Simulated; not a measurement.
# Phonon-limited resistivity of CuMoPd in the AlB2 type

Wanted: the electron–phonon coupling λ, α²F(ω) and the phonon-limited resistivity of CuMoPd in the AlB2 type, on meshes from cheap to dear.

Method: DFT LDA, scalar-relativistic, plane waves, PAW; PAW set soft_1.

The structure was built from a prototype and need not be the compound's stable phase.

## (1) Set-up

Symmetry: P-6m2, No. 187, hexagonal system. The conventional cell has a = 3.591 Å, b = 3.591 Å, c = 3.770 Å, α = 90.00°, β = 90.00°, γ = 120.00°. Mo has 6 Pd at 2.80 Å and 6 Cu at 2.80 Å nearest. Cu has 3 Pd at 2.07 Å and 6 Mo at 2.80 Å nearest. Pd has 3 Cu at 2.07 Å and 6 Mo at 2.80 Å nearest. Farther neighbours are not listed.

## (2) Rough relaxation

Large forces or a large pressure at the start call for a first relaxation with loose thresholds.

Contents of input.yaml:

```yaml
crystal:
  lattice:
    - [3.59092, 0.0, 0.0]
    - [-1.79546, 3.10983, 0.0]
    - [0.0, 0.0, 3.77047]
  atoms:
    - { symbol: Mo, position: [0.0, 0.0, 0.0] }
    - { symbol: Cu, position: [0.33333333, 0.66666667, 0.5] }
    - { symbol: Pd, position: [0.66666667, 0.33333333, 0.5] }
kpoints:
  mp_grid: { grid: [6, 6, 6] }
hamiltonian:
  xc: lda
  pseudopotentials: { kind: paw, paw: { folder: soft_1 }, xc_functional: pbe }
scf:
  occupations: { method: gaussian, width: 0.1 }
output:
  forces: true
  stress: true
  eigenvalues: true
relax:
  adjacent_minimum: "off"
  f_tol: 0.05
  max_steps: 80
  cell: { stress_tol: 0.5 }
```

The run is started by

```console
dft run input.yaml --threads 4 --pin off --max-ram 12288MiB --backend cpu --events-out ev --progress --plain --runs-dir out
```

Numbers of over 12 decimals in the logs are rounded to 6 here.

The log of the run:

```text
The last accepted step is kept in <dir> (removed where the run ends without a failure and the disk answers)
Engine: dft, x86_64-unknown-linux-gnu
Pseudopotentials: kind: paw
Pseudopotential: Mo, paw, valence charge 14, recommended cutoff 420 eV (normal), soft_1/Mo.paw
Pseudopotential: Cu, paw, valence charge 19, recommended cutoff 420 eV (normal), soft_1/Cu.paw
Pseudopotential: Pd, paw, valence charge 18, recommended cutoff 420 eV (normal), soft_1/Pd.paw
Functional definition: SPW92
  exchange = slater_x
  correlation = pw_c
Crystal: 3 atoms, lattice volume = 42.105 Å³
Basis set: ecut = 420 eV, 805 PW (Γ)
Bands: 31, of which v1, the nominal top of the filled ones, is band 26 counted from 1 (25 counted from 0)
Symmetry: 12 space group operations
Space group: P-6m2 (ITA 187), of the structure as read, at distance tolerance 3.5e-5 Å
k-points: 28 of 216 (time reversal used)
Non-local potential: Mo, projectors of the file, l = 0: 3, l = 1: 2, l = 2: 2, l = 3: 1
Non-local potential: Cu, projectors of the file, l = 0: 3, l = 1: 2, l = 2: 3, l = 3: 1
Non-local potential: Pd, projectors of the file, l = 0: 2, l = 1: 2, l = 2: 2, l = 3: 1
PAW form: soft (Blöchl's): semilocal exchange-correlation on the pseudo side does not see the compensation charge
PAW frozen core: Mo, regenerated for the run's functional, and the local potential with it (the file was generated under x = pbe(κ = 0.804, μ = 0.219515), c = pbe(β = 0.066725))
PAW frozen core: Cu, regenerated for the run's functional, and the local potential with it (the file was generated under x = pbe(κ = 0.804, μ = 0.219515), c = pbe(β = 0.066725))
PAW frozen core: Pd, regenerated for the run's functional, and the local potential with it (the file was generated under x = pbe(κ = 0.804, μ = 0.219515), c = pbe(β = 0.066725))
PAW one-centre angular grid: Mo, 590 points (default); XC on 64 Gauss nodes
PAW one-centre angular grid: Cu, 590 points (default); XC on 64 Gauss nodes
PAW one-centre angular grid: Pd, 590 points (default); XC on 64 Gauss nodes
Initial density: superposition of atomic densities (chi_scale 0.1, normalization cell, long waves kept (reshape's long-wave potential 0.00 eV rms))
Initial wavefunctions: pseudopotential atomic-orbital guess
Functional: x = slater, c = lda
SCF iter   1: F=—  HF=-18243.052527 eV  |F-HF|=—  |Δ(HF+E_count)|=         —  Δρ=2.15e-1  dr2=2.46e1  ethr=3.10e-3  ⟨swp⟩=4.6  Hψ=2863  notcnv=0
preconditioner: auto → Kerker (q_TF=auto, 2.817 Å⁻¹)  [metal: Δε(μ)=0.032 eV  Ē_g=6.982 eV  σ=0.100 eV  W_gap=0.18  n_scr=20 (ndim 8)  ℏωp=29.7 eV  f_vac=0.000  D(μ)=2.95/eV (n_scr^D=28)]
SCF iter   2: F=—  HF=-18239.667415 eV  |F-HF|=—  |Δ(HF+E_count)|=    3.39e0  Δρ=9.03e-2  dr2=4.71e0  ethr=3.10e-3  ⟨swp⟩=2.0  Hψ=1805  notcnv=0  defer=12
SCF iter   3: F=—  HF=-18238.809326 eV  |F-HF|=—  |Δ(HF+E_count)|=   8.58e-1  Δρ=4.58e-2  dr2=6.31e-1  ethr=3.10e-3  ⟨swp⟩=2.1  Hψ=1441  notcnv=0  defer=12
SCF iter   4: F=—  HF=-18238.705492 eV  |F-HF|=—  |Δ(HF+E_count)|=   1.04e-1  Δρ=1.31e-2  dr2=7.04e-2  ethr=1.24e-3  ⟨swp⟩=2.1  Hψ=1455  notcnv=0  defer=13
SCF iter   5: F=—  HF=-18238.689038 eV  |F-HF|=—  |Δ(HF+E_count)|=   1.65e-2  Δρ=3.84e-3  dr2=6.78e-3  ethr=1.38e-4  ⟨swp⟩=2.2  Hψ=1456  notcnv=0  defer=13
SCF iter   6: F=—  HF=-18238.687339 eV  |F-HF|=—  |Δ(HF+E_count)|=   1.70e-3  Δρ=1.15e-3  dr2=5.55e-4  ethr=1.33e-5  ⟨swp⟩=2.7  Hψ=1400  notcnv=0  defer=13
SCF iter   7: F=—  HF=-18238.687221 eV  |F-HF|=—  |Δ(HF+E_count)|=   1.18e-4  Δρ=4.79e-4  dr2=1.21e-4  ethr=1.09e-6  ⟨swp⟩=2.2  Hψ=1391  notcnv=0  defer=13
SCF iter   8: F=—  HF=-18238.687193 eV  |F-HF|=—  |Δ(HF+E_count)|=   2.77e-5  Δρ=1.94e-4  dr2=1.57e-5  ethr=2.38e-7  ⟨swp⟩=2.2  Hψ=1257  notcnv=0  defer=13
SCF iter   9: F=—  HF=-18238.687192 eV  |F-HF|=—  |Δ(HF+E_count)|=   1.26e-6  Δρ=4.90e-5  dr2=1.02e-6  ethr=3.08e-8  ⟨swp⟩=2.2  Hψ=1232  notcnv=0  defer=13
SCF iter  10: F=—  HF=-18238.687192 eV  |F-HF|=—  |Δ(HF+E_count)|=   1.90e-7  Δρ=2.04e-5  dr2=1.68e-7  ethr=2.00e-9  ⟨swp⟩=2.0  Hψ=1560  notcnv=0  defer=13
SCF iter  11: F=-18238.687192 eV  HF=-18238.687192 eV  |F-HF|=3.78e-8  |Δ(HF+E_count)|=   1.02e-8  Δρ=6.45e-6  dr2=1.99e-8  ethr=1.96e-10  ⟨swp⟩=6.2  Hψ=3020  notcnv=0
SCF 1 converged in 11 iterations: F = -18238.687192 eV  dr2 = 1.99e-8
  greatest PAW one-centre occupation: 1.000 electrons in one spin orbital (limit 2), on the Cu atom at site 1 (counted from 0), in its partial waves of l = 0
relax step   1: F+E_penalty+E_count = -18238.68719229 eV  Δ(F+E_penalty+E_count) = +0.000e0 eV  max|allowed force component| = 1.141e-16 eV/Å  Δτ_max = 0.0000 Å  P = +30.136 GPa  Ω = 42.105 Å³  (11 SCF iters, dr2 threshold 1.00e-7 eV, accepted)
Crystal: 3 atoms, lattice volume = 44.919 Å³
Basis set: ecut = 420 eV, 889 PW (Γ)
Initial density: handed on by an earlier stage of this run
Initial wavefunctions: those handed on with the density
iter 1 solved again at ethr=1.74e-4 eV; its pass at ethr=3.10e-3 eV (dr2=8.88e-2 eV) is discarded
SCF iter   1: F=—  HF=-18239.839620 eV  |F-HF|=—  |Δ(HF+E_count)|=         —  Δρ=1.29e-2  dr2=8.94e-2  ethr=1.74e-4  ⟨swp⟩=1.0  Hψ=4617  notcnv=0
preconditioner: auto → Kerker (q_TF=auto, 2.787 Å⁻¹)  [metal: Δε(μ)=0.020 eV  Ē_g=6.378 eV  σ=0.100 eV  W_gap=0.11  n_scr=20 (ndim 8)  ℏωp=28.8 eV  f_vac=0.000  D(μ)=7.91/eV (n_scr^D=144)]
SCF iter   2: F=—  HF=-18239.825807 eV  |F-HF|=—  |Δ(HF+E_count)|=   1.38e-2  Δρ=6.29e-3  dr2=2.21e-2  ethr=1.74e-4  ⟨swp⟩=1.0  Hψ=868  notcnv=0
SCF iter   3: F=—  HF=-18239.821155 eV  |F-HF|=—  |Δ(HF+E_count)|=   4.65e-3  Δρ=1.52e-3  dr2=1.52e-3  ethr=4.33e-5  ⟨swp⟩=2.4  Hψ=1328  notcnv=0
SCF iter   4: F=—  HF=-18239.820807 eV  |F-HF|=—  |Δ(HF+E_count)|=   3.48e-4  Δρ=2.02e-3  dr2=1.27e-3  ethr=2.98e-6  ⟨swp⟩=2.0  Hψ=1582  notcnv=0
SCF iter   5: F=—  HF=-18239.820603 eV  |F-HF|=—  |Δ(HF+E_count)|=   2.04e-4  Δρ=3.35e-4  dr2=3.11e-5  ethr=2.49e-6  ⟨swp⟩=2.0  Hψ=1116  notcnv=0
SCF iter   6: F=—  HF=-18239.820601 eV  |F-HF|=—  |Δ(HF+E_count)|=   1.82e-6  Δρ=1.15e-4  dr2=1.04e-5  ethr=6.10e-8  ⟨swp⟩=2.0  Hψ=1222  notcnv=0
SCF iter   7: F=—  HF=-18239.820597 eV  |F-HF|=—  |Δ(HF+E_count)|=   4.26e-6  Δρ=4.04e-5  dr2=5.93e-7  ethr=2.03e-8  ⟨swp⟩=2.0  Hψ=1587  notcnv=0
SCF iter   8: F=—  HF=-18239.820597 eV  |F-HF|=—  |Δ(HF+E_count)|=   3.33e-7  Δρ=1.35e-5  dr2=8.85e-8  ethr=5.88e-10  ⟨swp⟩=4.8  Hψ=3106  notcnv=0
SCF iter   9: F=-18239.820597 eV  HF=-18239.820597 eV  |F-HF|=2.40e-9  |Δ(HF+E_count)|=   2.53e-8  Δρ=3.71e-6  dr2=4.98e-9  ethr=1.74e-10  ⟨swp⟩=4.6  Hψ=2797  notcnv=0
SCF 2 converged in 9 iterations: F = -18239.820597 eV  dr2 = 4.98e-9
[...]
[... from here on, the SCF cycles and remarks between the steps are left out ...]
relax step   4: F+E_penalty+E_count = -18241.13845079 eV  Δ(F+E_penalty+E_count) = -6.452e-1 eV  max|allowed force component| = 2.313e-17 eV/Å  Δτ_max = 0.0000 Å  P = -1.962 GPa  Ω = 43.744 Å³  energy of the carried Pulay correction = -9.619e-4 eV  (8 SCF iters, dr2 threshold 3.00e-7 eV, accepted)
relax step   5: F+E_penalty+E_count = -18241.78761354 eV  Δ(F+E_penalty+E_count) = -6.492e-1 eV  max|allowed force component| = 1.958e-16 eV/Å  Δτ_max = 0.0000 Å  P = -2.751 GPa  Ω = 42.561 Å³  energy of the carried Pulay correction = -5.790e-4 eV  (8 SCF iters, dr2 threshold 3.00e-7 eV, accepted)
relax step   6: F+E_penalty+E_count = -18242.42858383 eV  Δ(F+E_penalty+E_count) = -6.410e-1 eV  max|allowed force component| = 4.472e-17 eV/Å  Δτ_max = 0.0000 Å  P = -1.705 GPa  Ω = 41.161 Å³  energy of the carried Pulay correction = -8.936e-5 eV  (8 SCF iters, dr2 threshold 3.00e-7 eV, accepted)
relax step   7: F+E_penalty+E_count = -18242.94901229 eV  Δ(F+E_penalty+E_count) = -5.204e-1 eV  max|allowed force component| = 6.322e-17 eV/Å  Δτ_max = 0.0000 Å  P = +2.360 GPa  Ω = 39.600 Å³  energy of the carried Pulay correction = +4.942e-4 eV  (6 SCF iters, dr2 threshold 3.00e-7 eV, accepted)
relax step   8: F+E_penalty+E_count = -18243.16836076 eV  Δ(F+E_penalty+E_count) = -2.193e-1 eV  max|allowed force component| = 1.715e-17 eV/Å  Δτ_max = 0.0000 Å  P = -7.833 GPa  Ω = 40.479 Å³  energy of the carried Pulay correction = +2.287e-6 eV  (6 SCF iters, dr2 threshold 3.00e-7 eV, accepted)
relax step   9: F+E_penalty+E_count = -18243.19953829 eV  Δ(F+E_penalty+E_count) = -3.118e-2 eV  max|allowed force component| = 8.751e-17 eV/Å  Δτ_max = 0.0000 Å  P = +0.651 GPa  Ω = 39.292 Å³  energy of the carried Pulay correction = +5.325e-4 eV  (6 SCF iters, dr2 threshold 3.00e-7 eV, accepted)
relax step  10: F+E_penalty+E_count = -18243.19969208 eV  Δ(F+E_penalty+E_count) = -1.538e-4 eV  max|allowed force component| = 1.658e-17 eV/Å  Δτ_max = 0.0000 Å  P = +0.008 GPa  Ω = 39.380 Å³  energy of the carried Pulay correction = +4.939e-4 eV  (6 SCF iters, dr2 threshold 3.00e-7 eV, accepted)
relax step  11: F+E_penalty+E_count = -18243.27009183 eV  Δ(F+E_penalty+E_count) = -7.040e-2 eV  max|allowed force component| = 1.002e-17 eV/Å  Δτ_max = 0.0000 Å  P = +2.981 GPa  Ω = 39.380 Å³  stress off target by 4.42e0 GPa  SCF on the basis re-selected at this cell (its energy is not comparable with the rows above)  (6 SCF iters)
relax step  12: F+E_penalty+E_count = -18243.27751176 eV  Δ(F+E_penalty+E_count) = -7.420e-3 eV  max|allowed force component| = 5.725e-17 eV/Å  Δτ_max = 0.0000 Å  P = +0.535 GPa  Ω = 39.757 Å³  energy of the carried Pulay correction = -1.156e-4 eV  (6 SCF iters, dr2 threshold 3.00e-7 eV, accepted)
relax step  13: F+E_penalty+E_count = -18243.27772099 eV  Δ(F+E_penalty+E_count) = -2.092e-4 eV  max|allowed force component| = 2.968e-17 eV/Å  Δτ_max = 0.0000 Å  P = +0.055 GPa  Ω = 39.835 Å³  energy of the carried Pulay correction = -1.389e-4 eV  (6 SCF iters, dr2 threshold 3.00e-7 eV, accepted)
iter 1 solved again at ethr=5.34e-8 eV; its pass at ethr=3.10e-3 eV (dr2=2.72e-5 eV) is discarded
SCF iter   1: F=—  HF=-18243.277778 eV  |F-HF|=—  |Δ(HF+E_count)|=         —  Δρ=6.80e-4  dr2=3.82e-6  ethr=5.34e-8  ⟨swp⟩=3.0  Hψ=5382  notcnv=0
preconditioner: auto → none  [insulator: Δε(μ)=0.270 eV  Ē_g=7.164 eV  σ=0.100 eV  W_gap=0.84  n_scr=8 (ndim 8)  ℏωp=30.6 eV  f_vac=0.000  D(μ)=0.26/eV (n_scr^D=0)  ε∞_Penn≈19.2]
SCF iter   2: F=—  HF=-18243.277841 eV  |F-HF|=—  |Δ(HF+E_count)|=   6.23e-5  Δρ=3.40e-4  dr2=9.58e-7  ethr=7.48e-9  ⟨swp⟩=1.0  Hψ=868  notcnv=0
SCF iter   3: F=—  HF=-18243.277861 eV  |F-HF|=—  |Δ(HF+E_count)|=   2.04e-5  Δρ=5.57e-6  dr2=6.26e-9  ethr=1.88e-9  ⟨swp⟩=1.0  Hψ=868  notcnv=0
iter 4 did not close the SCF: its close was put off for the readings that it lacked (scf_convergence_deferred on its scf_iter line)
SCF iter   4: F=-18243.277861 eV  HF=-18243.277861 eV  |F-HF|=1.46e-11  |Δ(HF+E_count)|=   1.41e-9  Δρ=4.68e-7  dr2=1.42e-11  ethr=1.23e-11  ⟨swp⟩=2.1  Hψ=1207  notcnv=0
iter 5 did not close the SCF: its close was put off for the readings that it lacked (scf_convergence_deferred on its scf_iter line)
SCF iter   5: F=-18243.277861 eV  HF=-18243.277861 eV  |F-HF|=7.28e-12  |Δ(HF+E_count)|=  1.46e-11  Δρ=9.36e-8  dr2=4.63e-13  ethr=1.00e-12  ⟨swp⟩=1.0  Hψ=868  notcnv=0
SCF iter   6: F=-18243.277861 eV  HF=-18243.277861 eV  |F-HF|=0.00e0  |Δ(HF+E_count)|=  7.28e-12  Δρ=2.20e-8  dr2=1.53e-13  ethr=1.00e-12  ⟨swp⟩=1.1  Hψ=1851  notcnv=0
SCF 14 converged in 6 iterations: F = -18243.277861 eV  dr2 = 1.53e-13
relax step  14: F+E_penalty+E_count = -18243.27786119 eV  Δ(F+E_penalty+E_count) = -1.402e-4 eV  max|allowed force component| = 1.773e-17 eV/Å  Δτ_max = 0.0000 Å  P = +0.054 GPa  Ω = 39.835 Å³  stress off target by 7.77e-2 GPa  SCF on the basis re-selected at this cell (its energy is not comparable with the rows above)  (6 SCF iters)
basis re-selected at this cell: Δ(F+E_penalty+E_count) = -1.402e-4 eV, ΔP = -0.001 GPa vs the last step (what re-selecting the basis moved, of the pressure what is left beyond the Pulay correction that the steps carried, after the strain that the cell walked since its last selection, with what the two solves' SCF thresholds leave and, on support functions, any second-order correction that the steps lacked; it is no m [...]
SCF converged after 6 iterations
Free energy (F): -18243.277861 eV
Harris-Foulkes:  -18243.277861 eV  (|F-HF|=0.00e0)
Internal energy: -18243.276562 eV  (E = F + TS)
E sigma→0 (E₀):  -18243.277211 eV
Entropy (-TS):   -0.001300 eV (-0.433 meV/atom)
Fermi energy:    20.597319 eV
--- Per-component energies (eV) ---
  E_band       = -495.334082
  E_kinetic    = 1137.229004
  E_local      = -7246.272165  (includes V_loc(G=0)·N_el)
  E_nonlocal   = 1417.530400
  E_hartree    = 3005.786637
  E_xc         = -384.825345
  E_vxc        = -487.482456  (∫ρ·V_xc dr)
  E_paw        = -8524.644796  (= ΣΔE_a)
  E_vpaw       = -1327.913114  (= ΣTr[D̂ρ^β])
  E_aug_tail   = 0.001001  (compensation charges beyond the density's cutoff)
  E_ewald      = -7649.684509
  E_core_change = 1.603211  (= ΣΔE_core)
  E_smearing   = -0.001300  (= −TS)
  E_closure    = -0.000000  (closes the sum)
  Σ components = -18243.277861   (vs F -18243.277861, Δ=0.00e0)
--- Forces (eV/Å), atoms counted from 1 ---
  atom   1  Mo     0.00000000    -0.00000000     0.00000000
  atom   2  Cu    -0.00000000     0.00000000    -0.00000000
  atom   3  Pd    -0.00000000     0.00000000    -0.00000000
  max |Σ_I F_I| component: 3.01e-17 eV/Å
--- Stress (GPa, compression-positive) ---
        0.077690       0.000000      -0.000000
        0.000000       0.077690       0.000000
       -0.000000       0.000000       0.005959
  P = ⅓ Tr σ = 0.0538 GPa (0.538 kbar)
--- Band table (eV; the first three rows and the last of 28) ---
  k-point 0: bands = [... 22 lower, 18.4235, 18.4235, 18.6277, 18.6277, 23.1135, 23.1135, 26.6071, 27.6479, ... 1 higher]
  k-point 1: bands = [... 22 lower, 18.1015, 18.9844, 19.7614, 19.7614, 22.1107, 22.1107, 26.8388, 29.1564, ... 1 higher]
  k-point 2: bands = [... 22 lower, 18.5937, 20.9446, 20.9446, 21.4521, 21.4521, 21.9005, 26.8905, 27.8481, ... 1 higher]
  k-point 27: bands = [... 22 lower, 19.2562, 19.3853, 19.8791, 20.8485, 23.1272, 23.6256, 25.1078, 25.3066, ... 1 higher]
--- Relaxed structure (12 steps of the walk, 12 accepted, 2 SCFs on fresh bases) ---
  F+E_penalty+E_count = -18243.27786119 eV   max|allowed force component| = 1.773e-17 eV/Å   (the final SCF, on the basis selected at the relaxed cell)
  cell:  # Å, volume = 39.8346 Å³
    - [4.235308, 3.5770638983704396e-17, 9.333183221651382e-18]
    - [-2.117654, 3.667884, -4.666591610825687e-18]
    - [9.799849538030285e-18, 0, 2.564248]
  atoms:
    - { symbol: Mo, position: [0, 0, 0] }
    - { symbol: Cu, position: [0.333333, 0.666667, 0.500000] }
    - { symbol: Pd, position: [0.666667, 0.333333, 0.500000] }
```

The job ended after 19 s (4 threads of Intel Xeon Platinum 8488C (Sapphire Rapids), shared host; peak memory 0.47 GiB).

The steps of the relaxation:

| step | energy less that of the first step (eV) | largest force component (eV/Å) | pressure (GPa) | volume (Å³) |
| --- | --- | --- | --- | --- |
| 1 | 0.0000 | 0.0000 | 30.14 | 42.11 |
| 2 | -1.1334 | 0.0000 | 5.54 | 44.92 |
| 3 | -1.8061 | 0.0000 | 0.29 | 44.63 |
| 4 | -2.4513 | 0.0000 | -1.96 | 43.74 |
| 5 | -3.1004 | 0.0000 | -2.75 | 42.56 |
| 6 | -3.7414 | 0.0000 | -1.70 | 41.16 |
| 7 | -4.2618 | 0.0000 | 2.36 | 39.60 |
| 8 | -4.4812 | 0.0000 | -7.83 | 40.48 |
| 9 | -4.5123 | 0.0000 | 0.65 | 39.29 |
| 10 | -4.5125 | 0.0000 | 0.01 | 39.38 |
| 11* | -4.5829 | 0.0000 | 2.98 | 39.38 |
| 12 | -4.5903 | 0.0000 | 0.53 | 39.76 |
| 13 | -4.5905 | 0.0000 | 0.05 | 39.83 |
| 14* | -4.5907 | 0.0000 | 0.05 | 39.83 |

Relaxation steps marked * repeat the geometry before them on a plane-wave basis chosen anew for their cell, so energy and pressure can jump there.

The run keeps the 12 symmetry operations that it works with, so distortions that break them were not tested.

```
     cell as run  before  after   change
           a (Å)   3.591  4.235  +17.9 %
           b (Å)   3.591  4.235  +17.9 %
           c (Å)   3.770  2.564  -32.0 %
volume (Å³/atom)   14.04  13.28   -5.4 %
```

Final coordinates:

```xyz
3
Lattice="4.2353 0.0000 0.0000 -2.1177 3.6679 0.0000 0.0000 0.0000 2.5642" Properties=species:S:1:pos:R:3 pbc="T T T"
Mo    0.0000    0.0000    0.0000
Cu    0.0000    2.4453    1.2821
Pd    2.1177    1.2226    1.2821
```

Numbers from this step:

```yaml
pressure: 0.05378 GPa
volume_per_atom: 13.28 Å³/atom
metallic_on_mesh: yes
gap_on_the_k_mesh: 0 eV
```

The largest force is now zero by symmetry and the largest stress component 0.078 GPa.

## (3) Relaxing cell and atoms

The structure is brought to rest under this functional.

input.yaml, the sections that differ from step 2:

```yaml
crystal:
  lattice:
    - [4.2353077332, 0.0, 0.0]
    - [-2.1176538666, 3.6678840898, 0.0]
    - [0.0, 0.0, 2.5642484484]
  atoms:
    - { symbol: Mo, position: [0.0, 0.0, 0.0] }
    - { symbol: Cu, position: [0.3333333333, 0.6666666667, 0.5] }
    - { symbol: Pd, position: [0.6666666667, 0.3333333333, 0.5] }
kpoints:
  mp_grid: { grid: [9, 9, 12] }
relax:
  adjacent_minimum: "off"
  f_tol: 0.005
  max_steps: 80
  cell: { stress_tol: 0.05 }
# hamiltonian, scf, output: as in step 2
```

The log of the run:

```text
[the first part of the log is left out]
  E_paw        = -8524.452351  (= ΣΔE_a)
  E_vpaw       = -1327.573238  (= ΣTr[D̂ρ^β])
  E_aug_tail   = 0.001049  (compensation charges beyond the density's cutoff)
  E_ewald      = -7639.312557
  E_core_change = 1.603211  (= ΣΔE_core)
  E_smearing   = -0.011123  (= −TS)
  E_closure    = -0.000000  (closes the sum)
  Σ components = -18243.173480   (vs F -18243.173480, Δ=0.00e0)
[...]
--- Stress (GPa, compression-positive) ---
        0.001255       0.000000       0.000000
        0.000000       0.001255       0.000000
        0.000000       0.000000      -0.001997
  P = ⅓ Tr σ = 0.0002 GPa (0.002 kbar)
--- Band table (eV; the first three rows and the last of 84) ---
[...]
--- Relaxed structure (4 steps of the walk, 4 accepted, 1 SCFs on fresh bases) ---
[...]
cell:  # Å, volume = 39.9877 Å³
    - [4.229685, 0, 0.0]
    - [-2.114843, 3.663015, 0.0]
    - [0.0, 0.0, 2.580953]
  atoms:
    - { symbol: Mo, position: [0, 0, 0.0] }
    - { symbol: Cu, position: [0.333333, 0.666667, 0.500000] }
    - { symbol: Pd, position: [0.666667, 0.333333, 0.500000] }
```

It took 16 s on 4 threads; peak memory 0.55 GiB; 62 s of CPU time.

Step by step:

```csv
step,energy less that of the first step (eV),largest force component (eV/Å),pressure (GPa),volume (Å³)
1,0.0000,0.0000,1.06,39.83
2,-0.0022,0.0000,-0.58,40.08
3,-0.0024,0.0000,0.05,39.98
4,-0.0024,0.0000,0.00,39.99
5,-0.0025,0.0000,0.00,39.99
```

The log counts 1 steps on a newly chosen plane-wave basis, not all of them marked here; energy and pressure can jump at such steps.

```
conventional cell, symmetrised  before  after  change
                         a (Å)   4.235  4.230  -0.1 %
                         b (Å)   4.235  4.230  -0.1 %
                         c (Å)   2.564  2.581  +0.7 %
              volume (Å³/atom)   13.28  13.33  +0.4 %
```

Final coordinates:

```
Mo Cu Pd
1.0
     4.22969    0.00000    0.00000
    -2.11484    3.66302    0.00000
     0.00000    0.00000    2.58095
Mo Cu Pd
1 1 1
Direct
  0.00000 0.00000 0.00000
  0.33333 0.66667 0.50000
  0.66667 0.33333 0.50000
```

Numbers from this step:

| Quantity | Value |
| --- | --- |
| pressure | 1.71e-4 GPa |
| volume per atom | 13.33 Å³/atom |

The largest force is now zero by symmetry and the largest stress component 0.0020 GPa.

[end of part 1 of 4]

[Logs are printed without paths, hosts, clocks, repeated set-up lines and the standing remarks that a program may print on its own settings, such as how far it seeks lower states.]

[Hosts, paths, dates, database ids (printed as entryN), source tags and the programs' standing remarks are cut or masked in the printed files.]
